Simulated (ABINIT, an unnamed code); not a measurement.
# PtSe2 (Fm-3m): zone-centre phonons, part 2 of 2

Aim: the zone-centre modes of PtSe2 (Fm-3m).

ABINIT 10.8.3; DFT LDA, scalar-relativistic, plane waves, JTH PAW pseudopotentials.

So far. Step 2 (Relaxation): The volume changes by +0.2 % from the cell with which this run began. Step 4 (Linear response at Γ): The acoustic modes at Γ come out as far as 1.3 cm⁻¹ from zero, where they should vanish, a small numerical error. The relaxed cell has a = 6.162 Å (conventional setting).

The structure was built from a prototype and need not be the compound's stable phase.

**5. Modes with the sum rule**

anaddb reads the merged derivatives and imposes the acoustic sum rule.

File anaddb.abi:

```
ddb_filepath "gamma_DDB"
output_file "anaddb.abo"
outdata_prefix "anaddb"
asr 1
chneut 1
enunit 2
eivec 1
nph1l 1
qph1l 0.0 0.0 0.0 1.0
```

File mrgddb.in:

```
gamma_DDB
merged
1
dfpt_gammao_DDB
```

The run is started by

```bash
mrgddb < mrgddb.in > mrgddb.log
OMP_NUM_THREADS=1 anaddb anaddb.abi > anaddb.log
```

anaddb.abo, the main output file:

```text
-outvars_anaddb: echo values of input variables ----------------------

 Miscellaneous information :
      enunit         2
       eivec         1
         asr         1
 First list of wavevector (reduced coord.) :
       nph1l         1
       qph1l
                     0.00000000E+00  0.00000000E+00  0.00000000E+00    1.000E+00

================================================================================

 read the DDB information and perform some checks

  ==== Info on the Cryst% object ====
 Real(R)+Recip(G) space primitive vectors, cartesian coordinates (Bohr,Bohr^-1):
 R(1)=  0.0000000  5.8223471  5.8223471  G(1)= -0.0858760  0.0858760  0.0858760
 R(2)=  5.8223471  0.0000000  5.8223471  G(2)=  0.0858760 -0.0858760  0.0858760
 R(3)=  5.8223471  5.8223471  0.0000000  G(3)=  0.0858760  0.0858760 -0.0858760
 Unit cell volume ucvol=  3.9475194E+02 bohr^3
 Angles (23,13,12)=  6.00000000E+01  6.00000000E+01  6.00000000E+01 degrees
 Time-reversal symmetry is present
 Reduced atomic positions [iatom, xred, symbol]:
    1)    0.0000000  0.0000000  0.0000000  Pt
    2)    0.2500000  0.2500000  0.2500000  Se
    3)    0.7500000  0.7500000  0.7500000  Se

 DDB file with 1 blocks has been read.

================================================================================

 Treat the first list of vectors

  Phonon wavevector (reduced coordinates) :  0.00000  0.00000  0.00000
 Phonon energies in Hartree :
  -2.818552E-05 -2.818552E-05 -2.818552E-05  4.091874E-08  4.095224E-08
   4.105258E-08  4.424305E-04  4.424305E-04  4.424305E-04
 Phonon energies in meV     :
- -7.669672E-01 -7.669672E-01 -7.669672E-01  1.113456E-03  1.114367E-03
-  1.117098E-03  1.203915E+01  1.203915E+01  1.203915E+01
 Phonon frequencies in cm-1    :
- -6.186008E+00 -6.186008E+00 -6.186008E+00  8.980624E-03  8.987977E-03
-  9.010000E-03  9.710228E+01  9.710228E+01  9.710228E+01
 Phonon frequencies in Thz     :
- -1.854518E-01 -1.854518E-01 -1.854518E-01  2.692323E-04  2.694528E-04
-  2.701130E-04  2.911053E+00  2.911053E+00  2.911053E+00
 Phonon energies in Kelvin  :
- -8.900285E+00 -8.900285E+00 -8.900285E+00  1.292111E-02  1.293169E-02
-  1.296338E-02  1.397085E+02  1.397085E+02  1.397085E+02

 Eigendisplacements
 (will be given, for each mode : in cartesian coordinates
   for each atom the real part of the displacement vector,
   then the imaginary part of the displacement vector - absolute values smaller than 1.0d-7 are set to zero)
  Mode number    1   Energy   -2.818552E-05
 Attention : low frequency mode.
   (Could be unstable or acoustic mode)
-  1  0.00000000E+00  0.00000000E+00 -1.11980953E-03
-     0.00000000E+00  0.00000000E+00  0.00000000E+00
-  2  0.00000000E+00  0.00000000E+00  1.38734962E-03
-     0.00000000E+00  0.00000000E+00  0.00000000E+00
-  3  0.00000000E+00  0.00000000E+00  1.38734962E-03
-     0.00000000E+00  0.00000000E+00  0.00000000E+00
  Mode number    2   Energy   -2.818552E-05
 Attention : low frequency mode.
   (Could be unstable or acoustic mode)
-  1  0.00000000E+00 -1.11980953E-03  0.00000000E+00
-     0.00000000E+00  0.00000000E+00  0.00000000E+00
-  2  0.00000000E+00  1.38734962E-03  0.00000000E+00
-     0.00000000E+00  0.00000000E+00  0.00000000E+00
-  3  0.00000000E+00  1.38734962E-03  0.00000000E+00
-     0.00000000E+00  0.00000000E+00  0.00000000E+00
  Mode number    3   Energy   -2.818552E-05
 Attention : low frequency mode.
   (Could be unstable or acoustic mode)
-  1  1.11980953E-03  0.00000000E+00  0.00000000E+00
-     0.00000000E+00  0.00000000E+00  0.00000000E+00
-  2 -1.38734962E-03  0.00000000E+00  0.00000000E+00
-     0.00000000E+00  0.00000000E+00  0.00000000E+00
-  3 -1.38734962E-03  0.00000000E+00  0.00000000E+00
-     0.00000000E+00  0.00000000E+00  0.00000000E+00
  Mode number    4   Energy    4.091874E-08
 Attention : low frequency mode.
   (Could be unstable or acoustic mode)
-  1  0.00000000E+00  0.00000000E+00  1.24824006E-03
-     0.00000000E+00  0.00000000E+00  0.00000000E+00
-  2  0.00000000E+00  0.00000000E+00  1.24460622E-03
-     0.00000000E+00  0.00000000E+00  0.00000000E+00
-  3  0.00000000E+00  0.00000000E+00  1.24460622E-03
-     0.00000000E+00  0.00000000E+00  0.00000000E+00
  Mode number    5   Energy    4.095224E-08
 Attention : low frequency mode.
   (Could be unstable or acoustic mode)
-  1  0.00000000E+00  1.24824006E-03  0.00000000E+00
-     0.00000000E+00  0.00000000E+00  0.00000000E+00
-  2  0.00000000E+00  1.24460622E-03  0.00000000E+00
-     0.00000000E+00  0.00000000E+00  0.00000000E+00
-  3  0.00000000E+00  1.24460622E-03  0.00000000E+00
-     0.00000000E+00  0.00000000E+00  0.00000000E+00
  Mode number    6   Energy    4.105258E-08
 Attention : low frequency mode.
   (Could be unstable or acoustic mode)
-  1  1.24824006E-03  0.00000000E+00  0.00000000E+00
-     0.00000000E+00  0.00000000E+00  0.00000000E+00
-  2  1.24460622E-03  0.00000000E+00  0.00000000E+00
-     0.00000000E+00  0.00000000E+00  0.00000000E+00
-  3  1.24460622E-03  0.00000000E+00  0.00000000E+00
-     0.00000000E+00  0.00000000E+00  0.00000000E+00
  Mode number    7   Energy    4.424305E-04
-  1  0.00000000E+00  0.00000000E+00  0.00000000E+00
-     0.00000000E+00  0.00000000E+00  0.00000000E+00
-  2  0.00000000E+00  0.00000000E+00  1.86380890E-03
-     0.00000000E+00  0.00000000E+00  0.00000000E+00
-  3  0.00000000E+00  0.00000000E+00 -1.86380890E-03
-     0.00000000E+00  0.00000000E+00  0.00000000E+00
  Mode number    8   Energy    4.424305E-04
-  1  0.00000000E+00  0.00000000E+00  0.00000000E+00
-     0.00000000E+00  0.00000000E+00  0.00000000E+00
-  2  0.00000000E+00 -1.86380890E-03  0.00000000E+00
-     0.00000000E+00  0.00000000E+00  0.00000000E+00
-  3  0.00000000E+00  1.86380890E-03  0.00000000E+00
-     0.00000000E+00  0.00000000E+00  0.00000000E+00
  Mode number    9   Energy    4.424305E-04
-  1  0.00000000E+00  0.00000000E+00  0.00000000E+00
-     0.00000000E+00  0.00000000E+00  0.00000000E+00
-  2  1.86380890E-03  0.00000000E+00  0.00000000E+00
-     0.00000000E+00  0.00000000E+00  0.00000000E+00
-  3 -1.86380890E-03  0.00000000E+00  0.00000000E+00
-     0.00000000E+00  0.00000000E+00  0.00000000E+00

 Analysis of degeneracies and characters (maximum tolerance=1.00E-06 a.u.)
 For each vibration mode, or group of modes if degenerate,
 the characters are given for each symmetry operation (see the list in the log file).
 Symmetry characters of vibration mode #   1
       degenerate with vibration modes #   2 to    3
  3.0 -3.0 -1.0  1.0 -1.0  1.0 -1.0  1.0  1.0 -1.0 -1.0  1.0  1.0 -1.0 -1.0  1.0
  0.0 -0.0  0.0 -0.0  0.0 -0.0 -0.0  0.0  1.0 -1.0 -1.0  1.0 -1.0  1.0  1.0 -1.0
  0.0 -0.0  0.0 -0.0 -0.0  0.0  0.0 -0.0  1.0 -1.0  1.0 -1.0 -1.0  1.0 -1.0  1.0
 Symmetry characters of vibration mode #   4
       degenerate with vibration modes #   5 to    6
  3.0 -3.0 -1.0  1.0 -1.0  1.0 -1.0  1.0  1.0 -1.0 -1.0  1.0  1.0 -1.0 -1.0  1.0
  0.0 -0.0 -0.0  0.0 -0.0  0.0  0.0 -0.0  1.0 -1.0 -1.0  1.0 -1.0  1.0  1.0 -1.0
  0.0 -0.0 -0.0  0.0 -0.0  0.0 -0.0  0.0  1.0 -1.0  1.0 -1.0 -1.0  1.0 -1.0  1.0
 Symmetry characters of vibration mode #   7
       degenerate with vibration modes #   8 to    9
  3.0  3.0 -1.0 -1.0 -1.0 -1.0 -1.0 -1.0  1.0  1.0 -1.0 -1.0  1.0  1.0 -1.0 -1.0
 -0.0 -0.0  0.0  0.0 -0.0 -0.0  0.0  0.0  1.0  1.0 -1.0 -1.0 -1.0 -1.0  1.0  1.0
 -0.0 -0.0 -0.0 -0.0  0.0  0.0  0.0  0.0  1.0  1.0  1.0  1.0 -1.0 -1.0 -1.0 -1.0
-
```

Hardware: 1 thread of Arm Neoverse V2, shared host.

Numbers from this step:

```yaml
highest_optical_zone_centre_mode_no_lo_to_term: 97.1 cm⁻¹
lowest_optical_zone_centre_mode: -6.19 cm⁻¹
```

No LO-TO term; unit eigenvectors of the mass-weighted matrix, from anaddb's displacements. The modes at Γ (shares of kinetic energy by element, %) (negative means imaginary):

```
mode  frequency (cm⁻¹)  symmetry  Pt %  Se %
   1              -6.2       T1u    45    55
   2              -6.2       T1u    45    55
   3              -6.2       T1u    45    55
   4               0.0  acoustic    55    45
   5               0.0  acoustic    55    45
   6               0.0  acoustic    55    45
   7              97.1       T2g     0   100
   8              97.1       T2g     0   100
   9              97.1       T2g     0   100
```

Displacements in mode 7 (97.1 cm⁻¹), the largest set to 1:
```
Pt1  0.00  0.00  0.00
Se2  0.00  0.00  1.00
Se3  0.00  0.00 -1.00
```

The rule moves no optical mode by more than 0.2 cm⁻¹.

**6. Sum rules set otherwise (asr 0)**

Without the rule the raw error of the acoustic modes shows.

Edit anaddb.abi of step 5 so:

```diff
@@ -3,4 +3,4 @@
 outdata_prefix "anaddb"
-asr 1
-chneut 1
+asr 0
+chneut 0
 enunit 2
```

mrgddb.in is that of step 5.

anaddb.abo, the main output file:

```text
-outvars_anaddb: echo values of input variables ----------------------

 Miscellaneous information :
      enunit         2
       eivec         1
      chneut         0
 First list of wavevector (reduced coord.) :
       nph1l         1
       qph1l
                     0.00000000E+00  0.00000000E+00  0.00000000E+00    1.000E+00

================================================================================

 read the DDB information and perform some checks

  ==== Info on the Cryst% object ====
 Real(R)+Recip(G) space primitive vectors, cartesian coordinates (Bohr,Bohr^-1):
 R(1)=  0.0000000  5.8223471  5.8223471  G(1)= -0.0858760  0.0858760  0.0858760
 R(2)=  5.8223471  0.0000000  5.8223471  G(2)=  0.0858760 -0.0858760  0.0858760
 R(3)=  5.8223471  5.8223471  0.0000000  G(3)=  0.0858760  0.0858760 -0.0858760
 Unit cell volume ucvol=  3.9475194E+02 bohr^3
 Angles (23,13,12)=  6.00000000E+01  6.00000000E+01  6.00000000E+01 degrees
 Time-reversal symmetry is present
 Reduced atomic positions [iatom, xred, symbol]:
    1)    0.0000000  0.0000000  0.0000000  Pt
    2)    0.2500000  0.2500000  0.2500000  Se
    3)    0.7500000  0.7500000  0.7500000  Se

 DDB file with 1 blocks has been read.

================================================================================

 Treat the first list of vectors

  Phonon wavevector (reduced coordinates) :  0.00000  0.00000  0.00000
 Phonon energies in Hartree :
  -2.887231E-05 -2.887231E-05 -2.887231E-05 -5.811569E-06 -5.811568E-06
  -5.811568E-06  4.423663E-04  4.423663E-04  4.423663E-04
 Phonon energies in meV     :
- -7.856556E-01 -7.856556E-01 -7.856556E-01 -1.581408E-01 -1.581408E-01
- -1.581408E-01  1.203740E+01  1.203740E+01  1.203740E+01
 Phonon frequencies in cm-1    :
- -6.336740E+00 -6.336740E+00 -6.336740E+00 -1.275492E+00 -1.275492E+00
- -1.275492E+00  9.708819E+01  9.708819E+01  9.708819E+01
 Phonon frequencies in Thz     :
- -1.899707E-01 -1.899707E-01 -1.899707E-01 -3.823828E-02 -3.823828E-02
- -3.823828E-02  2.910631E+00  2.910631E+00  2.910631E+00
 Phonon energies in Kelvin  :
- -9.117154E+00 -9.117154E+00 -9.117154E+00 -1.835148E+00 -1.835148E+00
- -1.835148E+00  1.396882E+02  1.396882E+02  1.396882E+02

 Eigendisplacements
 (will be given, for each mode : in cartesian coordinates
   for each atom the real part of the displacement vector,
   then the imaginary part of the displacement vector - absolute values smaller than 1.0d-7 are set to zero)
  Mode number    1   Energy   -2.887231E-05
 Attention : low frequency mode.
   (Could be unstable or acoustic mode)
-  1  0.00000000E+00  0.00000000E+00 -1.08794550E-03
-     0.00000000E+00  0.00000000E+00  0.00000000E+00
-  2  0.00000000E+00  0.00000000E+00  1.41832312E-03
-     0.00000000E+00  0.00000000E+00  0.00000000E+00
-  3  0.00000000E+00  0.00000000E+00  1.41832312E-03
-     0.00000000E+00  0.00000000E+00  0.00000000E+00
  Mode number    2   Energy   -2.887231E-05
 Attention : low frequency mode.
   (Could be unstable or acoustic mode)
-  1  0.00000000E+00  1.08794550E-03  0.00000000E+00
-     0.00000000E+00  0.00000000E+00  0.00000000E+00
-  2  0.00000000E+00 -1.41832312E-03  0.00000000E+00
-     0.00000000E+00  0.00000000E+00  0.00000000E+00
-  3  0.00000000E+00 -1.41832312E-03  0.00000000E+00
-     0.00000000E+00  0.00000000E+00  0.00000000E+00
  Mode number    3   Energy   -2.887231E-05
 Attention : low frequency mode.
   (Could be unstable or acoustic mode)
-  1  1.08794550E-03  0.00000000E+00  0.00000000E+00
-     0.00000000E+00  0.00000000E+00  0.00000000E+00
-  2 -1.41832312E-03  0.00000000E+00  0.00000000E+00
-     0.00000000E+00  0.00000000E+00  0.00000000E+00
-  3 -1.41832312E-03  0.00000000E+00  0.00000000E+00
-     0.00000000E+00  0.00000000E+00  0.00000000E+00
  Mode number    4   Energy   -5.811569E-06
 Attention : low frequency mode.
   (Could be unstable or acoustic mode)
-  1  0.00000000E+00  0.00000000E+00 -1.27610784E-03
-     0.00000000E+00  0.00000000E+00  0.00000000E+00
-  2  0.00000000E+00  0.00000000E+00 -1.20919112E-03
-     0.00000000E+00  0.00000000E+00  0.00000000E+00
-  3  0.00000000E+00  0.00000000E+00 -1.20919112E-03
-     0.00000000E+00  0.00000000E+00  0.00000000E+00
  Mode number    5   Energy   -5.811568E-06
 Attention : low frequency mode.
   (Could be unstable or acoustic mode)
-  1  0.00000000E+00  1.27610784E-03  0.00000000E+00
-     0.00000000E+00  0.00000000E+00  0.00000000E+00
-  2  0.00000000E+00  1.20919112E-03  0.00000000E+00
-     0.00000000E+00  0.00000000E+00  0.00000000E+00
-  3  0.00000000E+00  1.20919112E-03  0.00000000E+00
-     0.00000000E+00  0.00000000E+00  0.00000000E+00
  Mode number    6   Energy   -5.811568E-06
 Attention : low frequency mode.
   (Could be unstable or acoustic mode)
-  1  1.27610784E-03  0.00000000E+00  0.00000000E+00
-     0.00000000E+00  0.00000000E+00  0.00000000E+00
-  2  1.20919112E-03  0.00000000E+00  0.00000000E+00
-     0.00000000E+00  0.00000000E+00  0.00000000E+00
-  3  1.20919112E-03  0.00000000E+00  0.00000000E+00
-     0.00000000E+00  0.00000000E+00  0.00000000E+00
  Mode number    7   Energy    4.423663E-04
-  1  0.00000000E+00  0.00000000E+00  0.00000000E+00
-     0.00000000E+00  0.00000000E+00  0.00000000E+00
-  2  0.00000000E+00  0.00000000E+00  1.86380890E-03
-     0.00000000E+00  0.00000000E+00  0.00000000E+00
-  3  0.00000000E+00  0.00000000E+00 -1.86380890E-03
-     0.00000000E+00  0.00000000E+00  0.00000000E+00
  Mode number    8   Energy    4.423663E-04
-  1  0.00000000E+00  0.00000000E+00  0.00000000E+00
-     0.00000000E+00  0.00000000E+00  0.00000000E+00
-  2  0.00000000E+00  1.86380890E-03  0.00000000E+00
-     0.00000000E+00  0.00000000E+00  0.00000000E+00
-  3  0.00000000E+00 -1.86380890E-03  0.00000000E+00
-     0.00000000E+00  0.00000000E+00  0.00000000E+00
  Mode number    9   Energy    4.423663E-04
-  1  0.00000000E+00  0.00000000E+00  0.00000000E+00
-     0.00000000E+00  0.00000000E+00  0.00000000E+00
-  2  1.86380890E-03  0.00000000E+00  0.00000000E+00
-     0.00000000E+00  0.00000000E+00  0.00000000E+00
-  3 -1.86380890E-03  0.00000000E+00  0.00000000E+00
-     0.00000000E+00  0.00000000E+00  0.00000000E+00

 Analysis of degeneracies and characters (maximum tolerance=1.00E-06 a.u.)
 For each vibration mode, or group of modes if degenerate,
 the characters are given for each symmetry operation (see the list in the log file).
 Symmetry characters of vibration mode #   1
       degenerate with vibration modes #   2 to    3
  3.0 -3.0 -1.0  1.0 -1.0  1.0 -1.0  1.0  1.0 -1.0 -1.0  1.0  1.0 -1.0 -1.0  1.0
  0.0 -0.0 -0.0  0.0  0.0 -0.0 -0.0  0.0  1.0 -1.0 -1.0  1.0 -1.0  1.0  1.0 -1.0
  0.0 -0.0  0.0 -0.0 -0.0  0.0 -0.0  0.0  1.0 -1.0  1.0 -1.0 -1.0  1.0 -1.0  1.0
 Symmetry characters of vibration mode #   4
       degenerate with vibration modes #   5 to    6
  3.0 -3.0 -1.0  1.0 -1.0  1.0 -1.0  1.0  1.0 -1.0 -1.0  1.0  1.0 -1.0 -1.0  1.0
 -0.0  0.0 -0.0  0.0  0.0 -0.0  0.0 -0.0  1.0 -1.0 -1.0  1.0 -1.0  1.0  1.0 -1.0
  0.0 -0.0 -0.0  0.0  0.0 -0.0 -0.0  0.0  1.0 -1.0  1.0 -1.0 -1.0  1.0 -1.0  1.0
 Symmetry characters of vibration mode #   7
       degenerate with vibration modes #   8 to    9
  3.0  3.0 -1.0 -1.0 -1.0 -1.0 -1.0 -1.0  1.0  1.0 -1.0 -1.0  1.0  1.0 -1.0 -1.0
  0.0  0.0  0.0  0.0 -0.0 -0.0 -0.0 -0.0  1.0  1.0 -1.0 -1.0 -1.0 -1.0  1.0  1.0
  0.0  0.0 -0.0 -0.0 -0.0 -0.0  0.0  0.0  1.0  1.0  1.0  1.0 -1.0 -1.0 -1.0 -1.0
-
```

Numbers from this step:

* highest optical zone-centre mode (no LO-TO term): 97.09 cm⁻¹
* lowest optical zone-centre mode: -6.34 cm⁻¹

Zone-centre frequencies as printed; negative means imaginary. Modes:

```
mode  frequency (cm⁻¹)
   1             -6.34
   2             -6.34
   3             -6.34
   4             -1.28
   5             -1.28
   6             -1.28
   7             97.09
   8             97.09
   9             97.09
```

**7. What came out**

| Quantity | Value |
| --- | --- |
| space group after relaxation | Fm-3m |
| volume per atom | 19.5 Å³ |
| highest optical zone-centre mode (no LO-TO term) | 97.1 cm⁻¹ |
| lowest optical zone-centre mode | -6.19 cm⁻¹ |
| imaginary optical modes at the zone centre (no q mesh in this session) | slight, 6.2i cm⁻¹ at most |

What this shows: At the LDA level the optical modes of PtSe2 (Fm-3m) at the zone centre run from 6i to 97 cm⁻¹. The lowest optical mode, -6.2 cm⁻¹, is so soft that its value and sign are not settled by this run. These are harmonic frequencies at zero temperature: anharmonic shifts and linewidths and thermal expansion are left out. Spin-orbit coupling is left out, which can matter for the heavy elements here. In a metal the frequencies hang on the k mesh and the smearing, most of all near Kohn anomalies. The structure is a hypothetical one, built on a prototype.

[Host names and launcher messages were left out of these logs when they were recorded.]

[Logs are printed without paths, hosts, clocks, repeated set-up lines and the standing remarks that a program may print on its own settings, such as how far it seeks lower states.]

[Hosts, paths, dates, database ids (printed as entryN), source tags and the programs' standing remarks are cut or masked in the printed files.]
